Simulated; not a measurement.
## How well the gap of GaS/GaS/GaS (GaSe type multilayer) can be computed

Aim: a best estimate of the quasiparticle gap of GaS/GaS/GaS (GaSe type multilayer), with each correction and its cost laid out.

Program: an electronic-structure code. Level of theory: density functionals, hybrids, G0W0, plane waves, PAW. Results are calculated unless marked as measured.

### Step 1. Set-up

The cell holds 12 atoms: 6 Ga and 6 S. Its edges and angles: a = 3.593 Å, b = 3.593 Å, c = 63.400 Å, α = 90.0°, β = 90.0°, γ = 120.0°. Regions: layer 1 (GaS), 4 atoms (2 Ga and 2 S); layer 2 (GaS), 4 atoms (2 Ga and 2 S); layer 3 (GaS), 4 atoms (2 Ga and 2 S). Vacuum lies along c.

The structure was relaxed with PBE-D3(BJ). The runs that relaxed it are not among those shown. The Coulomb interaction is cut off across the vacuum.

### Step 2. PBE bands

Levels along a band path, at the cheap level, show where the edges lie and whether the meshes to come will hold them.

This step: DFT, PBE, plane waves, PAW; PAW set soft_1.

File input.yaml:

```yaml
crystal:
  lattice:
    - [3.5928531271, 0.0, 0.0]
    - [-1.7964265635, 3.1115020801, 0.0]
    - [0.0, 0.0, 63.4]
  atoms:
    - { symbol: Ga, position: [0.3333333333, 0.6666666667, 0.3974337625] }
    - { symbol: Ga, position: [0.3333333333, 0.6666666667, 0.3587999291] }
    - { symbol: S, position: [0.6666666667, 0.3333333333, 0.4145756687] }
    - { symbol: S, position: [0.6666666667, 0.3333333333, 0.3415912293] }
    - { symbol: Ga, position: [0.6666666667, 0.3333333333, 0.5193081373] }
    - { symbol: Ga, position: [0.6666666667, 0.3333333333, 0.4806918627] }
    - { symbol: S, position: [0.3333333333, 0.6666666667, 0.5364400293] }
    - { symbol: S, position: [0.3333333333, 0.6666666667, 0.4635599707] }
    - { symbol: Ga, position: [0.3333333333, 0.6666666667, 0.6412000709] }
    - { symbol: Ga, position: [0.3333333333, 0.6666666667, 0.6025662375] }
    - { symbol: S, position: [0.6666666667, 0.3333333333, 0.6584087707] }
    - { symbol: S, position: [0.6666666667, 0.3333333333, 0.5854243313] }
  periodic: [true, true, false]
kpoints:
  mp_grid: { grid: [6, 6, 1] }
  band_path:
    path:
      - [0, 0, 0]
      - [0.5, 0, 0]
      - [0.3333333333333, 0.3333333333333, 0]
      - [0, 0, 0]
    npoints: 10
hamiltonian:
  xc: pbe
  pseudopotentials: { kind: paw, paw: { folder: soft_1 } }
scf:
  occupations: { method: fermi_dirac, width: 0.02 }
  n_extra_bands: 8
output:
  eigenvalues: true
  write_density: true
  write_potential: true
  elf: true
  volumetric_format: npy
```

On the command line:

```bash
$ dft run input.yaml --threads 3 --pin off --max-ram 92160MiB --backend cuda --events-out ev --progress --plain --runs-dir out --devices 1 --max-vram 13GiB
```

Numbers of over 12 decimals in the logs are rounded to 6 here.

Output:

```text
scf.n_extra_bands = 8 over 57 filled bands (N_el = 114.0): the run solves 65 bands
GPUs: using 1 of 1 available (devices: 1).
Engine: dft, x86_64-unknown-linux-gnu
Pseudopotentials: kind: paw
Pseudopotential: Ga, paw, valence charge 13, recommended cutoff 420 eV (normal), soft_1/Ga.paw
Pseudopotential: S, paw, valence charge 6, recommended cutoff 420 eV (normal), soft_1/S.paw
Functional definition: PBE
  parameter kappa = 0.804
  parameter beta = 0.066725
  exchange = pbe_x(kappa = kappa, mu = beta*pi^2/3)
  correlation = pbe_c(beta = beta)
device memory: the entry about to start is reckoned to put 6.8 GiB on a device that reports 43.5 GiB free (of which the cap on the GPU budget leaves the run 13.0 GiB)
GPU FFT provider: cuFFT
GPU libraries: cuBLAS 13.8.2, cuFFT 12.4.0, cuSOLVER 12.3.4
Crystal: 12 atoms, lattice volume = 708.759 Å³
Basis set: ecut = 420 eV, 13639 PW (Γ)
Bands: 65, of which v1, the nominal top of the filled ones, is band 57 counted from 1 (56 counted from 0)
Symmetry: 12 space group operations
Space group: P-6m2 (ITA 187), of the structure as read, at distance tolerance 8.9e-5 Å
k-points: 7 of 36 (time reversal used)
Non-local potential: Ga, projectors of the file, l = 0: 2, l = 1: 2, l = 2: 3, l = 3: 1
Non-local potential: S, projectors of the file, l = 0: 2, l = 1: 2, l = 2: 1
PAW form: soft (Blöchl's): semilocal exchange-correlation on the pseudo side does not see the compensation charge
PAW one-centre angular grid: Ga, 590 points (default); XC on 64 Gauss nodes
PAW one-centre angular grid: S, 110 points (default); XC on 64 Gauss nodes
Initial density: superposition of atomic densities (neutral atoms: chi_scale 0, normalization atom)
Initial wavefunctions: pseudopotential atomic-orbital guess
GPU buffer pool allocated for 270000 grid points (all kernels)
GPU transforms: local potential and band sums: pruned to the plane-wave sphere, on 25×25×432
Functional: x = pbe(κ = 0.804, μ = 0.219515), c = pbe(β = 0.066725)
SCF iter   1: F=—  HF=-28119.574776 eV  |F-HF|=—  |Δ(HF+E_count)|=         —  Δρ=2.65e-2  dr2=5.63e0  ethr=3.10e-3  ⟨swp⟩=13.0  Hψ=2773  notcnv=0
preconditioner: auto → Resta (q_TF=auto, 2.012 Å⁻¹)  ε∞=2.3  [insulator: Δε(μ)=2.165 eV  Ē_g=13.167 eV  σ=0.020 eV  W_gap=1.00  n_scr=40 (ndim 8)  ℏωp=14.9 eV  f_vac=0.627  D(μ)=0.00/eV (n_scr^D=0)  ε∞_Penn≈2.3  vacuum switching on, ρ_ref=1.3e-2 e/Å³]
SCF iter   2: F=—  HF=-28118.347711 eV  |F-HF|=—  |Δ(HF+E_count)|=    1.23e0  Δρ=1.40e-2  dr2=1.01e0  ethr=3.10e-3  ⟨swp⟩=4.7  Hψ=1155  notcnv=0  defer=14
SCF iter   3: F=—  HF=-28118.279006 eV  |F-HF|=—  |Δ(HF+E_count)|=   6.87e-2  Δρ=5.98e-3  dr2=2.02e-1  ethr=8.88e-4  ⟨swp⟩=4.4  Hψ=1123  notcnv=0  defer=14
SCF iter   4: F=—  HF=-28118.275096 eV  |F-HF|=—  |Δ(HF+E_count)|=   3.91e-3  Δρ=1.58e-3  dr2=1.24e-2  ethr=1.77e-4  ⟨swp⟩=3.4  Hψ=1103  notcnv=0  defer=14
SCF iter   5: F=—  HF=-28118.275376 eV  |F-HF|=—  |Δ(HF+E_count)|=   2.80e-4  Δρ=4.31e-4  dr2=2.66e-3  ethr=1.09e-5  ⟨swp⟩=2.6  Hψ=1033  notcnv=0  defer=14
SCF iter   6: F=—  HF=-28118.274599 eV  |F-HF|=—  |Δ(HF+E_count)|=   7.76e-4  Δρ=1.95e-4  dr2=8.06e-4  ethr=2.34e-6  ⟨swp⟩=2.9  Hψ=1022  notcnv=0  defer=14
SCF iter   7: F=—  HF=-28118.274802 eV  |F-HF|=—  |Δ(HF+E_count)|=   2.02e-4  Δρ=9.71e-5  dr2=1.75e-4  ethr=7.07e-7  ⟨swp⟩=2.6  Hψ=762  notcnv=0  defer=14
SCF iter   8: F=—  HF=-28118.274667 eV  |F-HF|=—  |Δ(HF+E_count)|=   1.34e-4  Δρ=3.63e-5  dr2=2.20e-5  ethr=1.54e-7  ⟨swp⟩=3.0  Hψ=936  notcnv=0  defer=14
SCF iter   9: F=—  HF=-28118.275029 eV  |F-HF|=—  |Δ(HF+E_count)|=   3.62e-4  Δρ=9.80e-6  dr2=8.14e-7  ethr=1.93e-8  ⟨swp⟩=2.1  Hψ=845  notcnv=0  defer=14
SCF iter  10: F=—  HF=-28118.275029 eV  |F-HF|=—  |Δ(HF+E_count)|=   3.52e-7  Δρ=3.06e-6  dr2=1.18e-7  ethr=7.14e-10  ⟨swp⟩=3.0  Hψ=1248  notcnv=0  defer=14
SCF iter  11: F=-28118.275029 eV  HF=-28118.275029 eV  |F-HF|=6.49e-9  |Δ(HF+E_count)|=   9.41e-9  Δρ=8.32e-7  dr2=4.87e-9  ethr=8.77e-11  ⟨swp⟩=17.0  Hψ=1749  notcnv=0
SCF 1 converged in 11 iterations: F = -28118.275029 eV  dr2 = 4.87e-9
[...]
device memory: the entry about to start is reckoned to put 4.9 GiB on a device that reports 39.9 GiB free (of which the cap on the GPU budget leaves the run 13.0 GiB)
NSCF: frozen V_eff on 31 k-points
WARN: The output density's exchange-correlation potential varies sharply where the density is thin. Do not read a vacuum level from v_tot or v_xc, or from such a field of the output density. On a cell that repeats whose density bears no net charge and no dipole along the vacuum's axis use v_es (v_loc + v_h of the components); under efield.dipole_correction with no amplitude use v_es + v_field, which holds any externa [...]
SCF converged after 11 iterations
Free energy (F): -28118.275029 eV
Harris-Foulkes:  -28118.275029 eV  (|F-HF|=6.49e-9)
Internal energy: -28118.275029 eV  (E = F + TS)
E sigma→0 (E₀):  -28118.275029 eV
Fermi energy:    -4.876626 eV
--- Per-component energies (eV) ---
  E_band       = -1829.432784
  E_kinetic    = 1302.118025
  E_local      = -885375.560851  (includes V_loc(G=0)·N_el)
  E_nonlocal   = -350.216639
  E_hartree    = 442962.070016
  E_xc         = -911.593709
  E_vxc        = -829.525131  (∫ρ·V_xc dr)
  E_paw        = -15600.582737  (= ΣΔE_a)
  E_vpaw       = -2500.404941  (= ΣTr[D̂ρ^β])
  E_aug_tail   = -0.001278  (compensation charges beyond the density's cutoff)
  E_ewald      = 429855.492142
  E_smearing   = -0.000000  (= −TS)
  E_closure    = -0.000000  (closes the sum)
  Σ components = -28118.275029   (vs F -28118.275029, Δ=0.00e0)
--- Band table (eV; the first three rows and the last of 7) ---
  k-point 0: bands = [... 53 lower, -6.9839, -6.8042, -6.3228, -5.8045, -3.8298, -3.5711, -3.3241, -2.7075, ... 4 higher]
  k-point 1: bands = [... 53 lower, -7.3231, -6.5076, -6.2005, -5.9016, -2.7924, -2.7144, -2.6177, -2.4573, ... 4 higher]
  k-point 2: bands = [... 53 lower, -7.8913, -6.7537, -6.7048, -6.6814, -3.6880, -3.5070, -3.3084, -3.2009, ... 4 higher]
  k-point 6: bands = [... 53 lower, -7.8557, -7.5839, -7.4987, -7.4730, -3.7306, -3.5465, -3.3597, -2.4108, ... 4 higher]
```

Wall time 10 s (1 × NVIDIA H100 80GB HBM3 (shared by 6 runs) with 3 threads of AMD EPYC 7R13 (Zen 3), shared host); peak memory 1.2 GiB.

In the SCF lines HF is the Harris–Foulkes energy and dr2 the Hartree energy of the density residual, in eV; the loop may stop once dr2 is under the threshold and the program's other checks hold. Hψ counts applications of the Hamiltonian.

This step gave:

| Quantity | Value |
| --- | --- |
| filled bands | 57 |
| gap | 1.869 eV |
| valence top at | k = (0.033, 0.033, 0.000) |
| conduction bottom at | M |
| least direct gap | 1.975 eV |
| cell height | 63.4 Å |
| thickness between outer atoms | 20.09 Å |
| ionisation potential (top face) | 5.796 eV |
| electron affinity (top face) | 3.928 eV |

The gap is indirect, with the least direct gap 0.11 eV higher.

The electronic bands at the labelled points (eV, zero at the top of the highest nominally filled band):

```csv
point,band 54,band 55,band 56,band 57,band 58,band 59,band 60,band 61
Γ,-1.19,-1.01,-0.53,-0.01,1.97,2.23,2.47,3.09
halfway,-1.83,-0.70,-0.54,-0.41,2.61,2.74,2.90,3.04
M,-2.16,-1.88,-1.68,-1.50,1.87,1.99,2.11,2.19
halfway,-2.04,-1.83,-1.64,-1.49,2.48,2.50,2.50,2.84
K,-2.06,-1.79,-1.70,-1.68,2.07,2.25,2.44,3.39
halfway,-2.21,-0.69,-0.61,-0.56,3.19,3.28,3.36,3.44
Γ,-1.19,-1.01,-0.53,-0.01,1.97,2.23,2.47,3.09
```

Valence density in the ca plane at fractional y = 0.333, with atoms of S and Ga within 0.2 Å of it. It is the smooth field of the valence electrons, not physical close to the nuclei.

Ten steps, logarithmic in the rise over the least value, from '0' (0.0 e/Å³) to '9' (3.0 e/Å³), each cell a mean:
```
00000000000000001246666533222345666532123445
00000000000000002467777542112356777642112357
00000000000000012477567642112357757753112359
00000000000000002467777642112357767753112359
00000000000000001357776542222356777642112346
00000000000000001234555443223345555421123455
00000000000000000122344443333444433211134555
00000000000000000012334443333444432111234555
00000000000000000123444443333444444321124555
```
Columns run along c (16.0 Å, from fractional 0.22 to 0.48 of the cell), rows up along a (3.6 Å). Atoms in or near the plane, at fractional coordinates: S at (0.41, 0.67), S at (0.34, 0.67).

ELF in the ca plane at fractional y = 0.333, with atoms of S and Ga within 0.2 Å of it. It is the smooth field of the valence electrons, not physical close to the nuclei.

Values, 5 rows by 16 columns, each cell a mean:
```
0.00 0.00 0.00 0.00 0.02 0.28 0.77 0.76 0.61 0.14 0.21 0.71 0.78 0.41 0.15 0.32
0.00 0.00 0.00 0.00 0.04 0.45 0.90 0.26 0.64 0.09 0.21 0.57 0.44 0.63 0.04 0.16
0.00 0.00 0.00 0.00 0.02 0.29 0.79 0.75 0.62 0.13 0.21 0.72 0.77 0.43 0.14 0.30
0.00 0.00 0.00 0.00 0.00 0.03 0.20 0.39 0.29 0.36 0.31 0.33 0.35 0.08 0.51 0.66
0.00 0.00 0.00 0.00 0.00 0.02 0.17 0.35 0.27 0.38 0.32 0.31 0.31 0.07 0.53 0.68
```
Columns run along c (16.0 Å, from fractional 0.22 to 0.48 of the cell), rows up along a (3.6 Å). Atoms in or near the plane, at fractional coordinates: S at (0.41, 0.67), S at (0.34, 0.67).

### Step 3. PBE+SOC

Spin-orbit coupling can split or shift the edges; a non-collinear run measures by how much.

This step: DFT, PBE with spin-orbit coupling, plane waves, PAW; PAW set soft_1.

Changes to input.yaml since step 2:

```diff
@@ -23,18 +23,17 @@
     path:
-      - [0, 0, 0]
-      - [0.5, 0, 0]
-      - [0.3333333333333, 0.3333333333333, 0]
-      - [0, 0, 0]
-    npoints: 10
+      - [0.0, 0.0, 0.0]
+      - [0.5, 0.0, 0.0]
+      - [0.3333333333, 0.3333333333, 0.0]
+      - [0.0333333333, 0.0333333333, 0.0]
+    npoints: 1
 hamiltonian:
   xc: pbe
-  pseudopotentials: { kind: paw, paw: { folder: soft_1 } }
+  pseudopotentials: { kind: paw_fr, paw: { folder: soft_1 } }
 scf:
-  occupations: { method: fermi_dirac, width: 0.02 }
-  n_extra_bands: 8
+  occupations: { method: fixed }
+  n_extra_bands: 16
+magnetization:
+  noncollinear: true
+  spin_orbit: true
 output:
   eigenvalues: true
-  write_density: true
-  write_potential: true
-  elf: true
-  volumetric_format: npy
```

Output:

```text
[...]
GPUs: using 1 of 1 available (devices: 1).
[...]
non-collinear run that drives no moment, with spin-orbit: no starting moment large enough to seed its density (crystal.atoms[].spin), no starting occupations that ask for one, no magnetisation constraint and no magnetic field, so the semilocal B_xc is pinned to zero
[...]
GPU FFT provider: cuFFT
[...]
k-point 0: bands = [... 110 lower, -6.3197, -6.3197, -5.8024, -5.8024, -3.8293, -3.8293, -3.5706, -3.5706, ... 12 higher]
  k-point 1: bands = [... 110 lower, -6.1994, -6.1994, -5.9007, -5.9007, -2.7919, -2.7919, -2.7141, -2.7141, ... 12 higher]
  k-point 2: bands = [... 110 lower, -6.7040, -6.7040, -6.6807, -6.6807, -3.6879, -3.6879, -3.5069, -3.5069, ... 12 higher]
  k-point 6: bands = [... 110 lower, -7.5086, -7.4891, -7.4831, -7.4631, -3.7311, -3.7295, -3.5559, -3.5358, ... 12 higher]
[key lines of the parts left out:]
SCF converged after 11 iterations
Magnetization: |M| = 0.0000 μB,  M = (+0.0000, +0.0000, +0.0000) μB
Free energy (F): -28118.788233 eV
Fermi energy:    -5.802400 eV
```

It took 8.4 s on 1 × NVIDIA H100 80GB HBM3 (shared by 6 runs) with 3 threads; peak memory 1.3 GiB.

This step gave:

```yaml
gap: 1.867 eV
valence_top_at: k = (0.033, 0.033, 0.000)
conduction_bottom_at: M
least_direct_gap: 1.973 eV
ionisation_potential_top_face: 5.794 eV
electron_affinity_top_face: 3.927 eV
```

The gap is that of PBE.

### Step 4. HSE06

The screened hybrid is the usual rung above semilocal functionals: a quarter of exact exchange, cut off beyond a few ångström.

This step: DFT, HSE06, plane waves, PAW; PAW set soft_1.

Changes to input.yaml since step 3:

```diff
@@ -29,11 +29,12 @@
 hamiltonian:
-  xc: pbe
-  pseudopotentials: { kind: paw_fr, paw: { folder: soft_1 } }
+  xc: hse06
+  pseudopotentials: { kind: paw, paw: { folder: soft_1 } }
 scf:
   occupations: { method: fixed }
-  n_extra_bands: 16
-magnetization:
-  noncollinear: true
-  spin_orbit: true
+  n_extra_bands: 8
 output:
   eigenvalues: true
+  write_density: true
+  write_potential: true
+  elf: true
+  volumetric_format: npy
```

Output:

```text
[...]
GPUs: using 1 of 1 available (devices: 1).
[...]
davidson cushion auto → on  (no smearing: the cushion is to keep the highest requested band from converging to the state above it; pin scf.eigensolver.cushion to override)
[...]
GPU FFT provider: cuFFT
GPU libraries: cuBLAS 13.8.2, cuFFT 12.4.0, cuSOLVER 12.3.4
Crystal: 12 atoms, lattice volume = 708.759 Å³
Basis set: ecut = 420 eV, 13639 PW (Γ)
[...]
k-point 0: bands = [... 53 lower, -7.6736, -7.4219, -6.9040, -6.3625, -3.4032, -3.1537, -2.8946, -2.2899, ... 4 higher]
  k-point 1: bands = [... 53 lower, -8.0415, -7.1293, -6.8035, -6.4852, -2.3158, -2.2450, -2.1459, -2.0957, ... 4 higher]
  k-point 2: bands = [... 53 lower, -8.6629, -7.3785, -7.3347, -7.3139, -3.4865, -3.2956, -3.0849, -2.7797, ... 4 higher]
  k-point 6: bands = [... 53 lower, -8.6857, -8.2541, -8.1873, -8.1612, -3.6151, -3.4248, -3.2304, -1.9249, ... 4 higher]
  the weakly bound empty levels are not read free of the cell's end (exact_exchange)
[key lines of the parts left out:]
Free energy (F): -28124.814707 eV
Fermi energy:    -6.362497 eV
```

The job ended after 91 s (1 × NVIDIA H100 80GB HBM3 (shared by 6 runs) with 3 threads; peak memory 2.5 GiB).

This step gave:

```yaml
gap: 2.577 eV
valence_top_at: k = (0.033, 0.033, 0.000)
conduction_bottom_at: M
least_direct_gap: 2.959 eV
ionisation_potential_top_face: 6.361 eV
electron_affinity_top_face: 3.784 eV
```

The gap stands +0.71 eV against PBE.

### Step 5. G0W0, 6×6×1 mesh, 376 empty bands, screening to 38 eV, PAW set soft_1 files

Now the one-shot GW correction: screening in the RPA, then the self-energy of the levels asked for. This step takes PAW set soft_1 files.

This step: G0W0 on PBE, plane waves, PAW; PAW set soft_1.

Changes to input.yaml since step 4:

```diff
@@ -21,11 +21,4 @@
   mp_grid: { grid: [6, 6, 1] }
-  band_path:
-    path:
-      - [0.0, 0.0, 0.0]
-      - [0.5, 0.0, 0.0]
-      - [0.3333333333, 0.3333333333, 0.0]
-      - [0.0333333333, 0.0333333333, 0.0]
-    npoints: 1
 hamiltonian:
-  xc: hse06
+  xc: pbe
   pseudopotentials: { kind: paw, paw: { folder: soft_1 } }
@@ -33,8 +26,7 @@
   occupations: { method: fixed }
-  n_extra_bands: 8
-output:
-  eigenvalues: true
-  write_density: true
-  write_potential: true
-  elf: true
-  volumetric_format: npy
+gw:
+  n_empty_bands: 376
+  ecut_chi: 38
+  qp_bands: [v4, c4]
+  qp_kpoints: band_edges
+  screening: { model: contour_deformation }
```

Output:

```text
GPUs: using 1 of 1 available (devices: 1).
[...]
GPU FFT provider: cuFFT
GPU libraries: cuBLAS 13.8.2, cuFFT 12.4.0, cuSOLVER 12.3.4
Crystal: 12 atoms, lattice volume = 708.759 Å³
Basis set: ecut = 420 eV, 13639 PW (Γ)
Bands: 69, of which v1, the nominal top of the filled ones, is band 57 counted from 1 (56 counted from 0)
Symmetry: 12 space group operations
[...]
k-points: 7 of 36 (time reversal used)
[...]
0    61     -2.7075    -8.5931    -3.6841   -13.2229  0.7938    -1.7485    -1.7619  root
[...]
6    58     -3.7307    -7.0930    -3.1977   -10.7195  0.7932    -3.2996    -3.3019  root
     6    59     -3.5465    -7.3211    -3.2076   -11.0087  0.7892    -3.0632    -3.0665  root
     6    60     -3.3597    -7.6111    -3.2696   -11.3723  0.7873    -2.8646    -2.8681  root
     6    61     -2.4108    -9.8635    -3.5373   -14.5706  0.7777    -1.2152    -1.2410  root
[key lines of the parts left out:]
SCF converged after 11 iterations
Free energy (F): -28118.275029 eV
Fermi energy:    -5.804555 eV
```

Elapsed: 41 s, on 1 × NVIDIA H100 80GB HBM3 (shared by 6 runs) with 3 threads; peak memory 2.2 GiB; 57 s of CPU time.

Numbers from this step:

* bands summed: 433
* plane waves in the screening matrix: 357
* G0W0 gap on the mesh: 2.575 eV
* k of the valence top: 0, 0, 0
* k of the conduction bottom: 0, -0.5, 0
* starting gap on the mesh: 1.877 eV
* least direct G0W0 gap on the computed points: 3.107 eV

The gap on the mesh goes from 1.88 eV to 2.57 eV, a correction of +0.70 eV. Between the two edge states, bare exchange in place of the xc potential would open the gap by 5.65 eV, and correlation takes back 4.96 eV.

[end of part 1 of 2]

[Paths, hosts, dates, memory and timing lines, banners, echoed tables and standing remarks are left out of the program output.]

[Logs are printed without paths, hosts, clocks, repeated set-up lines and the standing remarks that a program may print on its own settings, such as how far it seeks lower states.]

[Runs of the session that timed out or met a known fault of the program may be left out.]

[Cells called generated may have been cut or substituted from an entry of the Crystallography Open Database or the Materials Project.]

[Hosts, paths, dates, database ids (printed as entryN), source tags and the programs' standing remarks are cut or masked in the printed files.]
